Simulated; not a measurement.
# Co(0001) / 4 layers hBN / Co(0001): current against voltage, part 2 of 3

How does Co(0001) / 4 layers hBN / Co(0001) conduct as the bias rises, and where does the voltage fall?

unnamed code; plane-wave DFT, PBE+D3(BJ), PAW files, collinear spin; relaxation of a short slab with its lowest layers held; PAW set soft_1 (the session's first sound run).

So far. Step 2 (Relaxation of a short slab): The largest force component on a free atom ends at 0.018 eV/Å, under the tolerance of 0.03, after 9 steps.

### 3. Under bias

Bulk layers are now laid under and over the relaxed middle, so that the leads repeat exactly. The density is solved on a 9×9 mesh with one point along the slab's normal, since vacuum closes the cell; the transmission takes a finer 24×24 mesh, because tunnelling weighs small parts of the zone. The current is taken at 300 K, and the energy step of 0.036 eV resolves that Fermi function; the density is filled with the wider smearing of 0.1 eV, which the coarser mesh needs. The outer part of each lead acts as a reservoir.

This step: plane-wave DFT, PBE, PAW files, collinear spin; density and current solved under bias between two reservoirs (Landauer), middle relaxed in a short slab, bulk layers laid on; PAW set soft_1.

System of this step: Co(0001) / 4 layers hBN / Co(0001). The cell holds 33 atoms: 25 Co, 4 N and 4 B. Its edges and angles: a = 2.505 Å, b = 2.505 Å, c = 74.554 Å, α = 90.0°, β = 90.0°, γ = 120.0°. It derives from BN and Co. Regions: left lead, 13 atoms (13 Co); barrier, 8 atoms (4 N and 4 B); right lead, 12 atoms (12 Co). Vacuum lies along c.

input.yaml reads:

```yaml
crystal:
  lattice:
    - [2.5054, 0.0, 0.0]
    - [-1.2527, 2.1697400466, 0.0]
    - [0.0, 0.0, 74.554350967]
  atoms:
    - { symbol: Co, position: [0.0, 0.0, 0.0938912338], spin: 2.0 }
    - { symbol: Co, position: [0.3333333333, 0.6666666667, 0.1213161926], spin: 2.0 }
    - { symbol: Co, position: [0.0, 0.0, 0.1487411513], spin: 2.0 }
    - { symbol: Co, position: [0.3333333333, 0.6666666667, 0.1761661101], spin: 2.0 }
    - { symbol: Co, position: [0.0, 0.0, 0.2035910688], spin: 2.0 }
    - { symbol: Co, position: [0.3333333333, 0.6666666667, 0.2310160276], spin: 2.0 }
    - { symbol: Co, position: [0.0, 0.0, 0.2584409863], spin: 2.0 }
    - { symbol: Co, position: [0.3333333333, 0.6666666667, 0.2858659451], spin: 2.0 }
    - { symbol: Co, position: [0.0, 0.0, 0.3132909038], spin: 2.0 }
    - { symbol: Co, position: [0.3333333333, 0.6666666667, 0.3407158626], spin: 2.0 }
    - { symbol: Co, position: [0.0, 0.0, 0.3681408213], spin: 2.0 }
    - { symbol: Co, position: [0.3333333333, 0.6666666667, 0.3949839494], spin: 2.0 }
    - { symbol: Co, position: [0.0, 0.0, 0.4207949957], spin: 2.0 }
    - { symbol: "N", position: [0.0, 0.0, 0.449159496] }
    - { symbol: B, position: [0.3333333333, 0.6666666667, 0.4475198332] }
    - { symbol: "N", position: [0.3333333333, 0.6666666667, 0.4914005385] }
    - { symbol: B, position: [0.0, 0.0, 0.491395297] }
    - { symbol: "N", position: [0.0, 0.0, 0.535522973] }
    - { symbol: B, position: [0.3333333333, 0.6666666667, 0.535529251] }
    - { symbol: "N", position: [0.3333333333, 0.6666666667, 0.5776894485] }
    - { symbol: B, position: [0.0, 0.0, 0.5793114058] }
    - { symbol: Co, position: [0.3333333333, 0.6666666667, 0.6060471643], spin: 2.0 }
    - { symbol: Co, position: [0.6666666667, 0.3333333333, 0.6318591787], spin: 2.0 }
    - { symbol: Co, position: [0.3333333333, 0.6666666667, 0.6592841374], spin: 2.0 }
    - { symbol: Co, position: [0.6666666667, 0.3333333333, 0.6867090962], spin: 2.0 }
    - { symbol: Co, position: [0.3333333333, 0.6666666667, 0.7141340549], spin: 2.0 }
    - { symbol: Co, position: [0.6666666667, 0.3333333333, 0.7415590137], spin: 2.0 }
    - { symbol: Co, position: [0.3333333333, 0.6666666667, 0.7689839724], spin: 2.0 }
    - { symbol: Co, position: [0.6666666667, 0.3333333333, 0.7964089312], spin: 2.0 }
    - { symbol: Co, position: [0.3333333333, 0.6666666667, 0.8238338899], spin: 2.0 }
    - { symbol: Co, position: [0.6666666667, 0.3333333333, 0.8512588487], spin: 2.0 }
    - { symbol: Co, position: [0.3333333333, 0.6666666667, 0.8786838074], spin: 2.0 }
    - { symbol: Co, position: [0.6666666667, 0.3333333333, 0.9061087662], spin: 2.0 }
magnetization:
  spin_polarized: true
kpoints:
  mp_grid: { grid: [9, 9, 1] }
hamiltonian:
  xc: pbe
  pseudopotentials: { kind: paw, paw: { folder: soft_1 } }
scf:
  occupations: { method: fermi_dirac, width: 0.1 }
  max_iter: 80
output:
  current_voltage:
    leads: [[4, 6], [27, 29]]
    bias: [0.25, 0.5, 1.0]
    kmesh: [24, 24]
    de: 0.036
    electrode_ends: [12, 21]
  write_potential: true
  write_density: true
  volumetric_format: npy
  elf: true
```

Launch:

```sh
$ dft run input.yaml --threads 4 --pin off --max-ram 15360MiB --backend cpu --events-out ev --progress --plain --runs-dir out
```

Numbers of over 12 decimals in the logs are rounded to 6 here.

Output:

```text
[...]
Crystal: 33 atoms, lattice volume = 405.282 Å³
Basis set: ecut = 420 eV, 7887 PW (Γ)
Bands: 305, of which v1, the nominal top of the filled ones, is band 229 counted from 1 (228 counted from 0)
Symmetry: 6 space group operations
[...]
k-points: 12 of 81 (time reversal used)
[...]
Starting moments: Σ|m| = 50 μB on 25 of 33 sites
[...]
SCF iter   1: F=—  HF=-130317.682330 eV  |F-HF|=—  |Δ(HF+E_count)|=         —  Δρ=5.89e-2 (↑4.60e-2 ↓5.89e-2)  dr2=6.73e1  dr2_m=1.01e0  M=43.961 μB ∫|m|=45.832 μB  β_m=0.30  ethr=3.10e-3  ⟨swp⟩=6.3  Hψ=28607  notcnv=0  defer=509
[...]
SCF iter  17: F=-130321.072672 eV  HF=-130321.072672 eV  |F-HF|=2.27e-8  |Δ(HF+E_count)|=   1.30e-9  Δρ=8.28e-7 (↑5.43e-7 ↓8.28e-7)  dr2=2.30e-8  dr2_m=1.56e-10  M=39.500 μB ∫|m|=43.947 μB  ethr=2.19e-11  ⟨swp⟩=10.6  Hψ=33048  notcnv=0
SCF 1 converged in 17 iterations: F = -130321.072672 eV  dr2 = 2.30e-8
[...]
bias +0 V, iteration  1: dr2 1.53e-1 eV, mean Fermi level 13.0571 eV
bias +0 V, iteration  2: dr2 6.53e-2 eV, mean Fermi level 13.0585 eV
bias +0 V, iteration  3: dr2 5.56e-3 eV, mean Fermi level 13.0562 eV
bias +0 V, iteration  4: dr2 2.68e-3 eV, mean Fermi level 13.0620 eV
bias +0 V, iteration  5: dr2 1.92e-3 eV, mean Fermi level 13.0568 eV
bias +0 V, iteration  6: dr2 1.82e-4 eV, mean Fermi level 13.0580 eV
bias +0 V, iteration  7: dr2 4.43e-5 eV, mean Fermi level 13.0577 eV
bias +0 V, iteration  8: dr2 2.01e-5 eV, mean Fermi level 13.0584 eV
bias +0 V, iteration  9: dr2 7.78e-6 eV, mean Fermi level 13.0588 eV
bias +0 V, iteration 10: dr2 2.85e-6 eV, mean Fermi level 13.0589 eV
bias +0 V, iteration 11: dr2 2.17e-6 eV, mean Fermi level 13.0589 eV
bias +0 V, iteration 12: dr2 7.31e-7 eV, mean Fermi level 13.0589 eV
bias +0 V, iteration 13: dr2 4.85e-8 eV, mean Fermi level 13.0588 eV
bias +0.25 V, iteration  1: dr2 3.96e2 eV, mean Fermi level 13.0527 eV
bias +0.25 V, iteration  2: dr2 1.38e2 eV, mean Fermi level 13.0569 eV
bias +0.25 V, iteration  3: dr2 4.36e-1 eV, mean Fermi level 13.0549 eV
bias +0.25 V, iteration  4: dr2 1.47e-1 eV, mean Fermi level 13.0548 eV
bias +0.25 V, iteration  5: dr2 6.21e-2 eV, mean Fermi level 13.0580 eV
bias +0.25 V, iteration  6: dr2 4.79e-2 eV, mean Fermi level 13.0559 eV
bias +0.25 V, iteration  7: dr2 9.12e-3 eV, mean Fermi level 13.0563 eV
bias +0.25 V, iteration  8: dr2 3.19e-3 eV, mean Fermi level 13.0552 eV
bias +0.25 V, iteration  9: dr2 5.48e-3 eV, mean Fermi level 13.0560 eV
bias +0.25 V, iteration 10: dr2 1.86e-3 eV, mean Fermi level 13.0552 eV
bias +0.25 V, iteration 11: dr2 6.77e-5 eV, mean Fermi level 13.0555 eV
bias +0.25 V, iteration 12: dr2 3.21e-5 eV, mean Fermi level 13.0554 eV
bias +0.25 V, iteration 13: dr2 4.14e-6 eV, mean Fermi level 13.0554 eV
bias +0.25 V, iteration 14: dr2 7.16e-6 eV, mean Fermi level 13.0554 eV
bias +0.25 V, iteration 15: dr2 2.39e-6 eV, mean Fermi level 13.0554 eV
bias +0.25 V, iteration 16: dr2 7.96e-7 eV, mean Fermi level 13.0554 eV
bias +0.25 V, iteration 17: dr2 3.80e-7 eV, mean Fermi level 13.0554 eV
bias +0.25 V, iteration 18: dr2 1.77e-7 eV, mean Fermi level 13.0554 eV
bias +0.25 V, iteration 19: dr2 8.45e-8 eV, mean Fermi level 13.0554 eV
bias +0.5 V, iteration  1: dr2 3.25e-6 eV, mean Fermi level 13.0520 eV
bias +0.5 V, iteration  2: dr2 1.15e-6 eV, mean Fermi level 13.0519 eV
bias +0.5 V, iteration  3: dr2 3.98e-6 eV, mean Fermi level 13.0519 eV
bias +0.5 V, iteration  4: dr2 3.79e-6 eV, mean Fermi level 13.0519 eV
bias +0.5 V, iteration  5: dr2 1.09e-7 eV, mean Fermi level 13.0519 eV
bias +0.5 V, iteration  6: dr2 4.01e-8 eV, mean Fermi level 13.0519 eV
bias +1 V, iteration  1: dr2 3.91e-5 eV, mean Fermi level 13.0449 eV
bias +1 V, iteration  2: dr2 1.02e-4 eV, mean Fermi level 13.0450 eV
bias +1 V, iteration  3: dr2 6.58e-5 eV, mean Fermi level 13.0452 eV
bias +1 V, iteration  4: dr2 1.44e-4 eV, mean Fermi level 13.0452 eV
bias +1 V, iteration  5: dr2 3.99e-5 eV, mean Fermi level 13.0454 eV
bias +1 V, iteration  6: dr2 1.25e-5 eV, mean Fermi level 13.0453 eV
bias +1 V, iteration  7: dr2 1.78e-6 eV, mean Fermi level 13.0453 eV
bias +1 V, iteration  8: dr2 2.20e-7 eV, mean Fermi level 13.0453 eV
bias +1 V, iteration  9: dr2 1.31e-7 eV, mean Fermi level 13.0453 eV
bias +1 V, iteration 10: dr2 5.94e-8 eV, mean Fermi level 13.0453 eV
transmission: 588 of 5856 steps passed
transmission: 1172 of 5856 steps passed
[...]
transmission: 5856 of 5856 steps passed
[...]
SCF converged after 17 iterations
Magnetization: 39.5004 μB (248.2502 up, 208.7498 down)
Absolute magnetization: 43.9967 μB (∫|ρ↑−ρ↓|, with the PAW one-centre terms)
[...]
Per-site moments (μB) at R_I (Å): [(1.770652, 1.033141), (1.689207, 1.033141), (1.650461, 1.033141), (1.659128, 1.033141), (1.655028, 1.033141), (1.653155, 1.033141), (1.656571, 1.033141), (1.660620, 1.033141), (1.654521, 1.033141), (1.663873, 1.033141), (1.643768, 1.018585), (1.633187, 0.993035), (1.566510, 0.872312), (0.00704453, 0.598805), (-0.00950747, 0.598805), (0.000449439, 0.596679), (-4.0558941837674955e-5,  [...]
Free energy (F): -130321.072672 eV
[...]
Internal energy: -130320.255627 eV  (E = F + TS)
E sigma→0 (E₀):  -130320.664150 eV
Entropy (-TS):   -0.817045 eV (-24.759 meV/atom)
Fermi energy:    13.054410 eV
[...]
--- Band table (eV; the first three rows and the last of 24) ---
  k-point 0 ↑: bands = [... 225 lower, 11.5169, 11.6174, 11.6174, 11.6666, 11.6702, 11.6702, 11.7610, 11.7610, ... 72 higher]
  k-point 1 ↑: bands = [... 225 lower, 11.3200, 11.4036, 11.4271, 11.4351, 11.4742, 11.5324, 11.5773, 11.5793, ... 72 higher]
  k-point 2 ↑: bands = [... 225 lower, 11.4464, 11.4560, 11.4784, 11.5062, 11.5380, 11.6106, 11.6286, 11.6564, ... 72 higher]
  k-point 11 ↓: bands = [... 225 lower, 13.9849, 13.9917, 14.0037, 14.0103, 14.0128, 14.0140, 14.0356, 14.0471, ... 72 higher]
--- Current–voltage curve ---
  leads      : [4, 6] from 7.00 to 27.45 and [27, 29] from 47.11 to 67.55 Å, reservoirs outside 20.01 and 54.54
  electrodes : end at 31.37 and 45.18 Å
  density    : 330 bands, filled at a thermal energy of 1.000e-1 eV; current at 300 K
  bias (V)   current (A)   every other point   every other energy   edges, levels   drop (V)   electrons moved   misfit (meV)   iterations
        +0      0.0000e0            0.0000e0             0.0000e0        0.0000e0     +0.000            0.00e0           21.9   13
     +0.25    3.1127e-10          3.1344e-10           3.1136e-10      4.8224e-10     +0.250           1.37e-3           21.5   19
      +0.5    6.0593e-10          6.1392e-10           6.0637e-10      3.1760e-10     +0.499           2.74e-3           21.2   6
        +1     1.1581e-9           1.1549e-9            1.1556e-9       1.9588e-9     +0.998           5.49e-3           21.3   10
  At 0 V the conductance is 1.2711e-9 S, 2.3382e10 S/m².
```

It took 34 min on 4 threads of Arm Neoverse V2, shared host; peak memory 5.5 GiB; 2.1 h of CPU time.

Numbers from this step:

* free energy: -130321.0727 eV
* energy at zero smearing: -130320.6641 eV
* Fermi energy: 13.05 eV
* magnetization: 39.50 μB
* absolute magnetization: 44.00 μB
* conductance at 0 V: 2.34e10 S/m²
* conductance at 0 V per cell: 1.64e-5 G₀
* current at 0.25 V: 3.11e-10 A
* voltage drop at 0.25 V: 0.2496 V
* current at 0.5 V: 6.06e-10 A
* voltage drop at 0.5 V: 0.4991 V
* current at 1 V: 1.16e-9 A
* voltage drop at 1 V: 0.9983 V
* cell area: 5.436 Å²
* I/V at the lowest positive bias, per cell: 1.61e-5 G₀

Cell area 5.436 Å². The current through one cell by bias:

```
bias (V)  I (nA)  current ampere up (nA)  current_ampere down (nA)
   0.000       0                       0                         0
   0.250   0.311                   0.271                    0.0406
   0.500   0.606                   0.528                    0.0783
   1.000    1.16                   0.961                     0.197
```

Curves for up to five of the biases; the window between the two Fermi levels is ±V/2. Table of transmission per spin, zone mean, spin up by energy, zero at the mean Fermi level; read off at these points:

```
energy (eV)     0 V  0.25 V   0.5 V     1 V
     -0.792       -       -       -  1.4e-5
     -0.720       -       -       -  1.7e-5
     -0.648       -       -       -  1.8e-5
     -0.540       -       -  5.6e-5  1.8e-5
     -0.468       -       -  2.4e-5  2.0e-5
     -0.396       -  2.8e-5  2.5e-5  2.1e-5
     -0.324       -  2.8e-5  2.7e-5  2.5e-5
     -0.252  2.9e-5  2.8e-5  2.7e-5  2.2e-5
     -0.180  2.9e-5  2.8e-5  2.7e-5  2.4e-5
     -0.144  2.8e-5  2.8e-5  2.6e-5  2.6e-5
     -0.108  2.9e-5  2.8e-5  2.7e-5  2.6e-5
     -0.072  2.9e-5  2.8e-5  2.7e-5  2.5e-5
      0.000  2.9e-5  2.8e-5  2.7e-5  2.5e-5
      0.072  2.8e-5  2.8e-5  2.7e-5  2.6e-5
      0.144  2.8e-5  2.8e-5  2.7e-5  2.5e-5
      0.252  2.8e-5  2.8e-5  2.7e-5  2.6e-5
      0.324       -  2.8e-5  2.7e-5  2.5e-5
      0.396       -  2.8e-5  2.7e-5  2.6e-5
      0.468       -       -  2.7e-5  2.6e-5
      0.540       -       -  2.7e-5  2.6e-5
      0.648       -       -       -  2.6e-5
      0.720       -       -       -  2.6e-5
      0.792       -       -       -  2.6e-5
```

Curves for up to five of the biases; the window between the two Fermi levels is ±V/2. Table of transmission per spin, zone mean, spin down by energy, zero at the mean Fermi level; read off at these points:

```
energy (eV)     0 V  0.25 V   0.5 V     1 V
     -0.792       -       -       -  9.9e-7
     -0.684       -       -       -  1.6e-6
     -0.576       -       -       -  2.9e-6
     -0.468       -       -  2.5e-6  2.9e-6
     -0.324       -  3.2e-6  3.8e-6  5.1e-6
     -0.216  6.7e-6  2.6e-6  1.9e-6  3.5e-6
     -0.108  4.7e-6  3.7e-6  2.3e-6  3.7e-6
      0.000  3.6e-6  4.3e-6  4.3e-6  2.1e-6
      0.108  5.3e-6  5.2e-6  4.8e-6  3.1e-6
      0.144  6.8e-6  4.6e-6  5.2e-6  2.2e-6
      0.216  6.2e-6  5.6e-6  6.1e-6  3.3e-6
      0.324       -  8.5e-6  7.8e-6  8.8e-6
      0.468       -       -  6.9e-6  1.5e-5
      0.576       -       -       -  1.6e-5
      0.684       -       -       -  2.7e-5
      0.792       -       -       -  3.0e-5
```

The open channels of the leads at 0 V, zone mean by energy, zero at the Fermi level:

```
energy (eV)  channels left up  channels_left down  channels right up  channels_right down
     -0.288             0.533                1.23              0.533                 1.23
     -0.252             0.531                1.26              0.531                 1.26
     -0.216             0.531                1.29              0.531                 1.29
     -0.180             0.594                1.26              0.594                 1.26
     -0.144             0.562                1.27              0.562                 1.29
     -0.108             0.583                1.28              0.583                 1.28
     -0.072             0.583                1.24              0.583                 1.24
     -0.036             0.583                1.30              0.583                 1.30
      0.000             0.583                1.28              0.583                 1.28
      0.036             0.583                1.32              0.583                 1.32
      0.072             0.573                1.28              0.573                 1.28
      0.108             0.573                1.31              0.573                 1.31
      0.144             0.562                1.31              0.562                 1.31
      0.180             0.542                1.26              0.542                 1.26
      0.216             0.562                1.22              0.562                 1.22
      0.252             0.604                1.24              0.604                 1.24
      0.288             0.604                1.20              0.604                 1.20
```

The Hartree potential energy less that at 0 V, planar mean by z:

```
z (Å)  0.25 V (eV)  0.5 V (eV)  1 V (eV)
  0.0      -0.0035    -0.00628   -0.0158
  2.5       0.0557       0.112     0.224
  5.0        0.111       0.223     0.447
  7.5        0.121       0.243     0.486
 10.0        0.122       0.243     0.487
 12.5        0.122       0.243     0.487
 15.0        0.122       0.243     0.487
 17.5        0.121       0.243     0.486
 20.0        0.122       0.243     0.486
 22.5        0.122       0.243     0.486
 25.0        0.122       0.243     0.487
 27.5        0.122       0.243     0.487
 30.0        0.121       0.243     0.485
 32.5        0.117       0.233     0.467
 35.0       0.0752       0.151     0.302
 37.5       0.0265      0.0531     0.108
 40.0      -0.0441     -0.0881    -0.175
 42.5       -0.113      -0.226    -0.451
 45.0       -0.128      -0.256    -0.513
 47.5       -0.128      -0.257    -0.513
 50.0       -0.128      -0.257    -0.513
 52.5       -0.128      -0.257    -0.513
 55.0       -0.128      -0.256    -0.511
 57.5       -0.128      -0.256    -0.512
 60.0       -0.128      -0.257    -0.513
 62.5       -0.129      -0.257    -0.514
 65.0       -0.129      -0.257    -0.513
 67.5       -0.128      -0.256    -0.512
 70.0       -0.109      -0.218    -0.444
 72.5      -0.0518      -0.103    -0.212
```

Spin density in the ca plane at fractional y = 0.667, with atoms of Co and B and N within 0.2 Å of it.

Ten even steps from '0' (0.0 e/Å³) to '9' (4.0 e/Å³), each cell a mean:
```
00000000000000000000000000000000000000000000
00000000000000000000000000000000000000000000
00000000000000000000000000000000000000000000
00121000000000210000000000000000000000000000
00395000000002860000000000000000000000000000
00395000000002960000000000000000000000000000
00121000000001210000000000000000000000000000
00000000000000000000000000000000000000000000
```
Columns run along c (16.0 Å, from fractional 0.33 to 0.54 of the cell), rows up along a (2.5 Å). Atoms in or near the plane, at fractional coordinates: Co at (0.34, 0.33), Co at (0.39, 0.33), B at (0.45, 0.33), N at (0.49, 0.33), B at (0.54, 0.33).

ELF in the ca plane at fractional y = 0.667, with atoms of Co and B and N within 0.2 Å of it. It is the smooth field of the valence electrons, not physical close to the nuclei.

Ten even steps from '0' (0.03) to '9' (0.80), each cell a mean:
```
23222321222232223222221368873001345431002688
23222321222232223212221368873001355531002688
22222222222222222322222379973003699973002689
32354223222323542232233455652005998996002566
22586323334325873233345510131016972697101310
22586323334325873233345510131016972697101310
32354223222323542232233455652005998996002566
22222222222222222222222479973003799973002689
```
Columns run along c (16.0 Å, from fractional 0.33 to 0.54 of the cell), rows up along a (2.5 Å). Atoms in or near the plane, at fractional coordinates: Co at (0.34, 0.33), Co at (0.39, 0.33), B at (0.45, 0.33), N at (0.49, 0.33), B at (0.54, 0.33).

Valence density in the ca plane at fractional y = 0.667, with atoms of Co and B and N within 0.2 Å of it. It is the smooth field of the valence electrons, not physical close to the nuclei.

Ten steps, logarithmic in the rise over the least value, from '0' (0 e/Å³) to '9' (33 e/Å³), each cell a mean:
```
11111111332111111123321122210000012110000122
11111111332111111123321122210000012110000122
11232111221112321112211122210000123210000122
12576311111125763111111122210000234320000122
13798411111137994111111122210000245421000112
13798411111137994111111122210000245421000112
12576311111125763111111122210000234420000122
11233111221112331112211122210000123210000122
```
Columns run along c (16.0 Å, from fractional 0.33 to 0.54 of the cell), rows up along a (2.5 Å). Atoms in or near the plane, at fractional coordinates: Co at (0.34, 0.33), Co at (0.39, 0.33), B at (0.45, 0.33), N at (0.49, 0.33), B at (0.54, 0.33).

The biased cycles converged, and the potential of a lead differs from one period to the next by at most 22 meV, within some hundredths of an eV as wanted.

By hand: at 1 V the transmission averages 1.5e-5 per spin between −V/2 and V/2, so I ≈ G0 T V = 7.748×10⁻⁵ S × 1.5e-5 × 1 V = 1.1e-9 A, against 1.2e-9 A from the program's sum.

### 4. Slope of the curve

This step: plane-wave DFT, PBE, PAW files, collinear spin; density and current solved under bias between two reservoirs (Landauer), differences of the sweep; PAW set soft_1.

Table of dI/dV by differences by bias:

```
bias (V)  dI/dV by differences (G0 a cell)
   0.125                            1.6e-5
   0.375                            1.5e-5
   0.750                            1.4e-5
```

[end of part 2 of 3]

[Logs are printed without paths, hosts, clocks, repeated set-up lines and the standing remarks that a program may print on its own settings, such as how far it seeks lower states.]

[Hosts, paths, dates, database ids (printed as entryN), source tags and the programs' standing remarks are cut or masked in the printed files.]
